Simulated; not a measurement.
**SbP (model cell, started as wurtzite): phonon inputs changed**

Wanted: the effect of changed and faulty phonon settings on SbP (model cell, started as wurtzite).

Method: DFT PBE, scalar-relativistic, plane waves, PAW.

The structure was built from a prototype and need not be the compound's stable phase.

### Step 1. Starting point

Symmetry: P6_3mc, No. 186, hexagonal system. The conventional cell has a = 4.780 Å, b = 4.780 Å, c = 5.872 Å, α = 90.00°, β = 90.00°, γ = 120.00°. Nearest to Sb lie 4 P at 2.59 to 2.78 Å. Nearest to P lie 4 Sb at 2.59 to 2.78 Å. Farther neighbours are not listed.

### Step 2. The dispersion

The cell comes from relaxations at this level that are not shown. The mesh has a single point along some directions, so zone-edge points there are not solved. Linear response on a 2×2×1 q mesh gives force constants as far as a supercell of that size would.

Input file input.yaml:

```yaml
crystal:
  lattice:
    - [4.779579986, -3.2685e-06, 0.0]
    - [-2.3897871623, 4.1392393215, 0.0]
    - [0.0, 0.0, 5.8717278375]
  atoms:
    - { symbol: Sb, position: [0.3333333333, 0.6666666667, -0.0330735997] }
    - { symbol: Sb, position: [0.6666666667, 0.3333333333, 0.4669264003] }
    - { symbol: P, position: [0.3333333333, 0.6666666667, 0.4080735997] }
    - { symbol: P, position: [0.6666666667, 0.3333333333, 0.9080735997] }
kpoints:
  mp_grid: { grid: [10, 10, 6] }
hamiltonian:
  xc: pbe
scf:
  occupations: { method: methfessel_paxton, width: 0.15 }
output:
  eigenvalues: true
phonons:
  method: dfpt
  qmesh: [2, 2, 1]
  temperatures: { t_max: 1000, t_step: 50 }
  qpath:
    path:
      - [[0.0, 0.0, 0.0], [0.5, 0.0, 0.0], [0.33333333, 0.33333333, 0.0], [0.0, 0.0, 0.0], [0.0, 0.0, 0.5], [0.5, 0.0, 0.5], [0.33333333, 0.33333333, 0.5], [0.0, 0.0, 0.5]]
      - [[0.5, 0.0, 0.5], [0.5, 0.0, 0.0]]
      - [[0.33333333, 0.33333333, 0.5], [0.33333333, 0.33333333, 0.0]]
    npoints: 10
```

Run with:

```bash
dft run input.yaml --threads 4 --pin off --max-ram 7168MiB --backend cpu --events-out ev --progress --plain --runs-dir out
```

Numbers of over 12 decimals in the logs are rounded to 6 here.

The log of the run:

```text
Engine: dft, aarch64-unknown-linux-gnu
Pseudopotentials: kind: paw
Pseudopotential: Sb, paw, valence charge 15, recommended cutoff 420 eV (normal), Sb.paw
Pseudopotential: P, paw, valence charge 5, recommended cutoff 420 eV (normal), P.paw
Functional definition: PBE
  parameter kappa = 0.804
  parameter beta = 0.066725
  exchange = pbe_x(kappa = kappa, mu = beta*pi^2/3)
  correlation = pbe_c(beta = beta)
Crystal: 4 atoms, lattice volume = 116.165 Å³
Basis set: ecut = 420 eV, 2257 PW (Γ), exchange–correlation on 64×64×80 points (8 copies of the dense FFT grid, shifted against one another)
Bands: 24, of which v1, the nominal top of the filled ones, is band 20 counted from 1 (19 counted from 0)
Symmetry: 12 space group operations
k-points: 56 of 600 (time reversal used)
Non-local potential: Sb, projectors of the file, l = 0: 2, l = 1: 2, l = 2: 2, l = 3: 2
Non-local potential: P, projectors of the file, l = 0: 2, l = 1: 2, l = 2: 2
PAW form: soft (Blöchl's): semilocal exchange-correlation on the pseudo side does not see the compensation charge
PAW one-centre angular grid: Sb, 590 points (default); XC on 64 Gauss nodes
PAW one-centre angular grid: P, 110 points (default); XC on 64 Gauss nodes
Initial density: superposition of atomic densities (neutral atoms: chi_scale 0, normalization atom), corrected by the library's trained network
Initial wavefunctions: pseudopotential atomic-orbital guess
Functional: x = pbe(κ = 0.804, μ = 0.219515), c = pbe(β = 0.066725)
SCF iter   1: F=—  HF=-14479.312889 eV  |F-HF|=—  |Δ(HF+E_count)|=         —  Δρ=2.10e-3  dr2=6.47e-3  ethr=1.77e-3  ⟨swp⟩=7.9  Hψ=15068  notcnv=0
automatic band count: the SCF goes on with 28 bands, as 24 were too few: they end inside the smearing window of the response
preconditioner: auto → LDOS  [metal: Δε(μ)=0.033 eV  Ē_g=8.886 eV  σ=0.150 eV  W_gap=0.19  n_scr=22 (ndim 8)  ℏωp=15.4 eV  f_vac=0.064  D(μ)=2.08/eV (n_scr^D=8)  β→1.0]
SCF iter   2: F=—  HF=-14479.312655 eV  |F-HF|=—  |Δ(HF+E_count)|=   2.34e-4  S|Δr|=    0.00e0  Δρ=9.47e-4  dr2=1.08e-3  ethr=1.62e-5  ⟨swp⟩=2.6  Hψ=3217  notcnv=0
SCF iter   3: F=—  HF=-14479.312571 eV  |F-HF|=—  |Δ(HF+E_count)|=   8.34e-5  S|Δr|=    0.00e0  Δρ=5.33e-4  dr2=3.56e-4  ethr=2.71e-6  ⟨swp⟩=2.0  Hψ=2591  notcnv=0
SCF iter   4: F=—  HF=-14479.312449 eV  |F-HF|=—  |Δ(HF+E_count)|=   1.22e-4  S|Δr|=    0.00e0  Δρ=1.02e-4  dr2=1.61e-5  ethr=8.90e-7  ⟨swp⟩=2.0  Hψ=2600  notcnv=0
SCF iter   5: F=—  HF=-14479.312447 eV  |F-HF|=—  |Δ(HF+E_count)|=   1.96e-6  S|Δr|=    0.00e0  Δρ=4.00e-5  dr2=2.77e-6  ethr=4.03e-8  ⟨swp⟩=2.1  Hψ=2606  notcnv=0
SCF iter   6: F=—  HF=-14479.312446 eV  |F-HF|=—  |Δ(HF+E_count)|=   1.19e-6  S|Δr|=    0.00e0  Δρ=6.86e-6  dr2=5.31e-8  ethr=6.92e-9  ⟨swp⟩=2.0  Hψ=2380  notcnv=0
SCF iter   7: F=—  HF=-14479.312446 eV  |F-HF|=—  |Δ(HF+E_count)|=   7.13e-8  S|Δr|=    0.00e0  Δρ=2.11e-6  dr2=7.58e-9  ethr=1.33e-10  ⟨swp⟩=3.5  Hψ=3040  notcnv=0
SCF iter   8: F=—  HF=-14479.312446 eV  |F-HF|=—  |Δ(HF+E_count)|=   3.08e-9  S|Δr|=    0.00e0  Δρ=4.72e-7  dr2=2.01e-10  ethr=1.90e-11  ⟨swp⟩=2.2  Hψ=2236  notcnv=0
SCF iter   9: F=-14479.312446 eV  HF=-14479.312446 eV  |F-HF|=3.64e-12  |Δ(HF+E_count)|=  5.53e-10  S|Δr|=    0.00e0  Δρ=7.93e-8  dr2=3.54e-12  ethr=1.00e-12  ⟨swp⟩=12.1  Hψ=10601  notcnv=0
SCF 1 converged in 9 iterations: F = -14479.312446 eV  dr2 = 3.54e-12
  greatest PAW one-centre occupation: 0.996 electrons in one spin orbital (limit 2), on the Sb atom at site 0 (counted from 0), in its partial waves of l = 2
phonons: the bands overlap, so this run is a metal and interpolates without the dipole-dipole term. If the crystal is really an insulator or semiconductor, its LO-TO splitting is missing
NSCF: frozen V_eff on 56 k-points
NSCF: frozen V_eff on 304 k-points
DFPT response loops at q = (0, 0, 0) (fractional): preconditioner auto → Kerker (q_TF=auto, 2.284 Å⁻¹) (partly filled bands, converged f_vac=0.076); β = 1.00, the filter's whole step (`scf.mixing.beta` (0.50) is not read by the response loops under this deck's `scf.mixing.preconditioner`; to damp them name `kerker` or `kerker_dos`, under which they read `scf.mixing.beta`, and type it under 1.00, their step now; both keys bind the ground state too); Broyden in place of MSR1
NSCF: frozen V_eff on 608 k-points
DFPT response loops at q = (0, -0.5, 0) (fractional): mixed as the last ones told, above
SCF converged after 9 iterations
Stability not checked: this state was not tested for a lower state beside it, because cold or Methfessel-Paxton smearing, or corrected tetrahedra, fill the levels in a way that the test cannot read (fill_not_monotonic; see scf.lower_state_search)
Free energy (F): -14479.312446 eV
Harris-Foulkes:  -14479.312446 eV  (|F-HF|=3.64e-12)
Internal energy: -14479.309575 eV  (E = F + TS)
E sigma→0 (E₀):  -14479.311728 eV
Entropy (-TS):   -0.002871 eV (-0.718 meV/atom)
Fermi energy:    7.214122 eV
Step filling:    the computed levels leave a gap of 0.0400 eV = 0.3 smearing widths at the electron count; against every level under it full and every level over it empty, smearing changes F+E_penalty+E_count by -0.807 meV and its σ→0 estimate by -0.089 meV
--- Per-component energies (eV) ---
  E_band       = -418.337412
  E_kinetic    = 548.561755
  E_local      = -3922.402906  (includes V_loc(G=0)·N_el)
  E_nonlocal   = 791.586472
  E_hartree    = 1737.658224
  E_xc         = -397.121275
  E_vxc        = -310.226590  (∫ρ·V_xc dr)
  E_paw        = -10287.836709  (= ΣΔE_a)
  E_vpaw       = -1001.172645  (= ΣTr[D̂ρ^β])
  E_aug_tail   = 0.000004  (compensation charges beyond the density's cutoff)
  E_ewald      = -2949.755140
  E_smearing   = -0.002871  (= −TS)
  E_closure    = 0.000000  (closes the sum)
  Σ components = -14479.312446   (vs F -14479.312446, Δ=0.00e0)
--- Band table (eV; the first three rows and the last of 56) ---
  k-point 0: bands = [... 16 lower, 3.0770, 4.8478, 5.0714, 5.0714, 6.9732, 6.9732, 9.3671, 9.3671, ... 4 higher]
  k-point 1: bands = [... 16 lower, 3.1725, 4.8669, 4.8669, 5.4674, 7.0972, 7.0972, 9.1053, 9.1053, ... 4 higher]
  k-point 2: bands = [... 16 lower, 3.5508, 4.3971, 4.3971, 6.1505, 7.4312, 7.4312, 8.4944, 8.5314, ... 4 higher]
  k-point 55: bands = [... 16 lower, 5.0764, 5.0764, 7.0890, 7.0890, 7.7997, 7.7997, 8.6286, 8.6286, ... 4 higher]
--- Phonons (Γ-DFPT): 4 representative perturbations + reference (Σ response iterations 12) ---
  ASR residual: 4.364e-5 → 0.000e0 eV/Å²; symmetrization residual: 1.658e-5 eV/Å²
  ASR residual per site (eV/Å²): 4.36e-5 4.36e-5 3.40e-5 3.40e-5
  Γ frequencies (cm⁻¹): -46.17 -46.17 0.00 0.00 0.00 65.05 65.05 114.51 189.51 189.51 227.76 272.69
--- Phonons (arbitrary-q DFPT): 2 irreducible q on the 2×2×1 mesh ---
  q = [0.0000, 0.0000, 0.0000] (star 1, of the zone-centre solve; hermiticity 5.13e-6, symmetrization 1.24e-6): -46.17 -46.17 0.00 0.00 0.00 65.05 65.05 114.51 189.51 189.51 227.76 272.69
  q = [0.0000, -0.5000, 0.0000] (star 3, 6 solved perturbations in 1560 linear systems a pass and spin channel, the states on 304 of 600 k-point pairs; hermiticity 6.42e-5, symmetrization 7.66e-6): -55.62 24.64 61.72 64.53 87.00 90.92 93.35 99.76 138.59 180.24 246.52 251.20
  sum rule: each row above includes the acoustic sum rule's correction from the zone centre's row sums; it moved no ω² by more than (0.55 cm⁻¹)²
  mesh force constants: q→R imaginary residual 3.71e-18; ASR residual 4.364e-5 → 0.000e0 eV/Å²; symmetrization residual 6.217e-15 eV/Å²
  interpolated dispersion: 93 rows × 12 modes
  density of states and harmonic sums: on the 16×16×11 q-mesh, interpolated from the force constants of a 2×2×1 supercell (no non-analytic term)
  largest difference from the sums on the solved wave vectors: F 1.48e-1 eV, S 2.12e-4 and C_V 6.38e-5 eV/K
  zero-point energy: 0.082431 eV/cell   skipped modes (ω ≤ 0): 250, of them read as no rigid motion or as one in doubt: 247 (1.260e0 modes/cell left out, lowest -57.42 cm⁻¹)   left out of the sums: 1.05e-1 of the cell's modes: C_V's classical limit lies that fraction below 3 k_B per atom; for a crystal, a wire or a layer, F and S can be off by more, and a phonons.interpolated_qmesh denser along its periods is the remedy for the sampling
```

It took 4 min on 4 threads of Arm Neoverse V2, shared host; peak memory 2.3 GiB; 13 min of CPU time.

This step gave:

* volume per atom: 29.04 Å³
* gap on the k-mesh: 0 eV
* sum-rule residual before enforcement: 4.36e-5 eV/Å²
* point group: 6mm
* highest optical mode at the zone centre (no LO-TO term): 272.7 cm⁻¹
* lowest optical zone-centre mode: -46.17 cm⁻¹
* lowest mode on the q mesh (acoustic modes at Γ apart): -55.62 cm⁻¹
* highest frequency at a solved wavevector (no LO-TO term at Γ): 272.7 cm⁻¹

Frequencies (cm⁻¹) solved at each irreducible wavevector; negative means imaginary. Frequencies by wavevector, by row:

```csv
q in reciprocal lattice units,star,mode 1,mode 2,mode 3,mode 4,mode 10,mode 11,mode 12
0 0 0,1,-46.2,-46.2,0,0,189.5,227.8,272.7
0 -0.5 0,3,-55.6,24.6,61.7,64.5,180.2,246.5,251.2
```

Symmetry leaves 2 wavevectors to solve. The lowest mode among them, the acoustic zeros apart, lies at q = (0, -0.5, 0) and is imaginary, 55.6i cm⁻¹, so the energy falls along it.

### Step 3. Test: shifted k mesh

The change under test: shifted k mesh. A shifted mesh samples other points and can lower the symmetry.

Changes to input.yaml since step 2:

```diff
@@ -11,3 +11,3 @@
 kpoints:
-  mp_grid: { grid: [10, 10, 6] }
+  mp_grid: { grid: [10, 10, 6], shift: [0.5, 0.5, 0.5] }
 hamiltonian:
```

The log of the run:

```text
Warning: crystal.symmetry: narrowed to the stabiliser of the k-point mesh — unitary ops 12 → 4; excluded 8 operations that carry a point of the 10×10×6 mesh (shift [0.5, 0.5, 0.5]) off the mesh (the run samples exactly the mesh kpoints.mp_grid names, as under crystal.symmetry.detect: false, and its converged state has the mesh's symmetry, not the crystal's; ε∞, the Born charges and the force constants of a linear response (`dielectric:` by the response, `phonons.method: dfpt`) are averaged over those of the crystal's operations that the state keeps within a tolerance, where `mesh_tensors`, `unaveraged_element` or `gamma_mean_max_change_ev_ang2` stands beside them; [rest of the remark cut]
[...]
Crystal: 4 atoms, lattice volume = 116.165 Å³
Basis set: ecut = 420 eV, 2257 PW (Γ), exchange–correlation on 64×64×80 points (8 copies of the dense FFT grid, shifted against one another)
Bands: 24, of which v1, the nominal top of the filled ones, is band 20 counted from 1 (19 counted from 0)
Symmetry: 4 space group operations
k-points: 90 of 600 (time reversal used)
[...]
SCF iter   1: F=—  HF=-14479.312362 eV  |F-HF|=—  |Δ(HF+E_count)|=         —  Δρ=2.08e-3  dr2=6.38e-3  ethr=1.77e-3  ⟨swp⟩=6.6  Hψ=10627  notcnv=0
[...]
SCF iter  10: F=-14479.311723 eV  HF=-14479.311723 eV  |F-HF|=1.09e-11  |Δ(HF+E_count)|=  1.09e-11  S|Δr|=    0.00e0  Δρ=4.52e-8  dr2=1.43e-12  ethr=1.00e-12  ⟨swp⟩=8.5  Hψ=12041  notcnv=0
SCF 1 converged in 10 iterations: F = -14479.311723 eV  dr2 = 1.43e-12
[...]
NSCF: frozen V_eff on 90 k-points
[...]
SCF converged after 10 iterations
[...]
Free energy (F): -14479.311723 eV
[...]
Internal energy: -14479.310684 eV  (E = F + TS)
E sigma→0 (E₀):  -14479.311463 eV
Entropy (-TS):   -0.001040 eV (-0.260 meV/atom)
Fermi energy:    7.212381 eV
[...]
--- Band table (eV; the first three rows and the last of 90) ---
  k-point 0: bands = [... 16 lower, 3.4245, 4.8773, 4.9574, 5.3150, 7.0137, 7.1694, 9.2960, 9.4643]
  k-point 1: bands = [... 16 lower, 3.6815, 4.5852, 4.8152, 5.8921, 7.2564, 7.4102, 8.8175, 8.9349]
  k-point 2: bands = [... 16 lower, 4.0639, 4.2742, 4.4679, 5.8188, 7.6116, 7.8345, 8.1844, 8.3953]
  k-point 89: bands = [... 16 lower, 4.0569, 4.8023, 5.5314, 5.9695, 7.9211, 8.4606, 9.6740, 10.2192]
[...]
ASR residual: 3.577e-5 → 0.000e0 eV/Å²; symmetrization residual: 3.442e-5 eV/Å²
  The mean over the crystal's operations that its state keeps, some of which do not keep the k mesh, moved the zone centre's force constants by up to 5.398e-2 eV/Å²
  ASR residual per site (eV/Å²): 3.58e-5 3.58e-5 2.59e-5 2.59e-5
[...]
--- Phonons (arbitrary-q DFPT): 3 irreducible q on the 2×2×1 mesh ---
[...]
q = [0.0000, -0.5000, 0.0000] (star 2, 6 solved perturbations on 300 of 600 k-point pairs; hermiticity 8.07e-5, symmetrization 5.92e-6): -49.48 18.73 62.55 64.43 87.85 90.32 92.39 99.25 132.44 182.31 248.46 252.57
[...]
interpolated dispersion: 93 rows × 12 modes
[...]
```

Wall time 5.1 min (4 threads); peak memory 2.2 GiB.

This step gave:

```yaml
sum_rule_residual_before_enforcement: 3.58e-5 eV/Å²
highest_optical_mode_at_the_zone_centre_no_lo_to_term: 266.4 cm⁻¹
lowest_optical_zone_centre_mode: 14.9 cm⁻¹
lowest_mode_on_the_q_mesh_acoustic_modes_at_gamma_apart: -49.48 cm⁻¹
highest_frequency_at_a_solved_wavevector_no_lo_to_term_at_gamma: 266.4 cm⁻¹
```

Frequencies (cm⁻¹) solved at each irreducible wavevector; negative means imaginary. Frequencies by wavevector, by row:

```csv
q in reciprocal lattice units,star,mode 1,mode 2,mode 3,mode 4,mode 10,mode 11,mode 12
0 0 0,1,0,0,0,14.9,190.4,231.4,266.4
0 -0.5 0,2,-49.5,18.7,62.5,64.4,182.3,248.5,252.6
-0.5 -0.5 0,1,-49.5,18.7,62.5,64.4,182.3,248.5,252.6
```

Patterns of degenerate modes are one choice out of their space. Modes at Γ, with each element's share of the kinetic energy:

```csv
mode,frequency (cm⁻¹),symmetry,Sb %,P %
1,0.0,acoustic,80,20
2,0.0,acoustic,80,20
3,0.0,acoustic,80,20
4,14.9,E2,95,5
5,14.9,E2,95,5
6,71.9,E2,5,95
7,71.9,E2,5,95
8,113.6,B1,92,8
9,190.4,E1,20,80
10,190.4,E1,20,80
11,231.4,A1,20,80
12,266.4,B1,8,92
```

Displacements in mode 4 (14.9 cm⁻¹), the largest set to 1:
```
Sb1 -1.00 -0.40  0.00
Sb2  1.00  0.40  0.00
P3  -0.46 -0.18  0.00
P4   0.46  0.18  0.00
```

Displacements in mode 12 (266.4 cm⁻¹), the largest set to 1:
```
Sb1  0.00  0.00  0.15
Sb2  0.00  0.00 -0.15
P3   0.00  0.00 -1.00
P4   0.00  0.00  1.00
```

With shifted k mesh the modes at Γ move by up to 61.1 cm⁻¹.

(Part 1 of 2 ends here.)

[Logs are printed without paths, hosts, clocks, repeated set-up lines and the standing remarks that a program may print on its own settings, such as how far it seeks lower states.]

[Hosts, paths, dates, database ids (printed as entryN), source tags and the programs' standing remarks are cut or masked in the printed files.]
